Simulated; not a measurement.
Entries from a set of simulations; values are calculated unless marked as measured.

### Simulated STM of Fe(110)-(2x2)-Mn surface alloy

The cell holds 16 atoms: 15 Fe and 1 Mn. Cell: a = 4.971 Å, b = 4.971 Å, c = 23.500 Å, α = 90.0°, β = 90.0°, γ = 70.5°. Vacuum lies along c.

```yaml
method: plane-wave DFT, PBE, built-in PAW; Tersoff-Hamann images (and 3 further levels or steps)
program: unnamed code
settings_of_one_run: cutoff 420 eV, 14×14×1 k-mesh, Fermi-Dirac occupations, smearing width 0.05 eV, collinear spin, surface Fe(110)-(2x2)-Mn surface alloy, biases (-0.1, -0.5, -1, 0.1, 0.5, 1) V, heights (2.5, 4) Å, PAW set soft 2, starting moments on Fe and Mn, summing to 41 μB
cost: 6 runs, 1.9 h in all on 4 threads of Arm Neoverse V1, shared host (the runs of this entry)
notes: The run is spin-polarised, with a total moment of -33.66 μB a cell (absolute 42.26). The program’s warnings: moment headroom below auto, seeded moment not kept and stability check not made. Windows of 0.1 eV or less hold few states of the mesh, so their images are sensitive to sampling. The in-plane cell was held at the value typed in, not relaxed.
work_function: 4.69 eV
filled_states_sample_bias_minus_0p1_v_setpoint_the_mean_density_at_2p5_a: corrugation 0.14 Å, highest over Mn
filled_states_sample_bias_minus_0p1_v_setpoint_the_mean_density_at_4_a: corrugation 0.070 Å, highest over Mn
filled_states_sample_bias_minus_0p5_v_setpoint_the_mean_density_at_2p5_a: corrugation 0.067 Å, highest over Mn
filled_states_sample_bias_minus_0p5_v_setpoint_the_mean_density_at_4_a: corrugation 0.025 Å, highest over Mn
filled_states_sample_bias_minus_1_v_setpoint_the_mean_density_at_2p5_a: corrugation 0.13 Å, highest over Mn
filled_states_sample_bias_minus_1_v_setpoint_the_mean_density_at_4_a: corrugation 0.084 Å, highest over Mn
empty_states_sample_bias_plus_0p1_v_setpoint_the_mean_density_at_2p5_a: corrugation 0.15 Å, highest over Mn
empty_states_sample_bias_plus_0p1_v_setpoint_the_mean_density_at_4_a: corrugation 0.072 Å, highest over Mn
empty_states_sample_bias_plus_0p5_v_setpoint_the_mean_density_at_2p5_a: corrugation 0.23 Å, highest over Fe
empty_states_sample_bias_plus_0p5_v_setpoint_the_mean_density_at_4_a: corrugation 0.16 Å, highest over Fe
empty_states_sample_bias_plus_1_v_setpoint_the_mean_density_at_2p5_a: corrugation 0.21 Å, highest over Fe
empty_states_sample_bias_plus_1_v_setpoint_the_mean_density_at_4_a: corrugation 0.16 Å, highest 0.9 Å off the nearest upper atom (Fe)
```

The bright spots lie over Mn in the filled states and over Mn or, by bias and height, over Fe or, by bias and height, over a point to the side of Fe in the empty states, with corrugations from 0.025 to 0.23 Å. Between 3 and 5 Å the density falls as exp(−2κz) with κ from 1.07 to 1.17 Å⁻¹, so the current drops by a factor of 8.5 to 10 per ångström.

[Logs are printed without paths, hosts, clocks, repeated set-up lines and the standing remarks that a program may print on its own settings, such as how far it seeks lower states.]

[Hosts, paths, dates, database ids (printed as entryN), source tags and the programs' standing remarks are cut or masked in the printed files.]
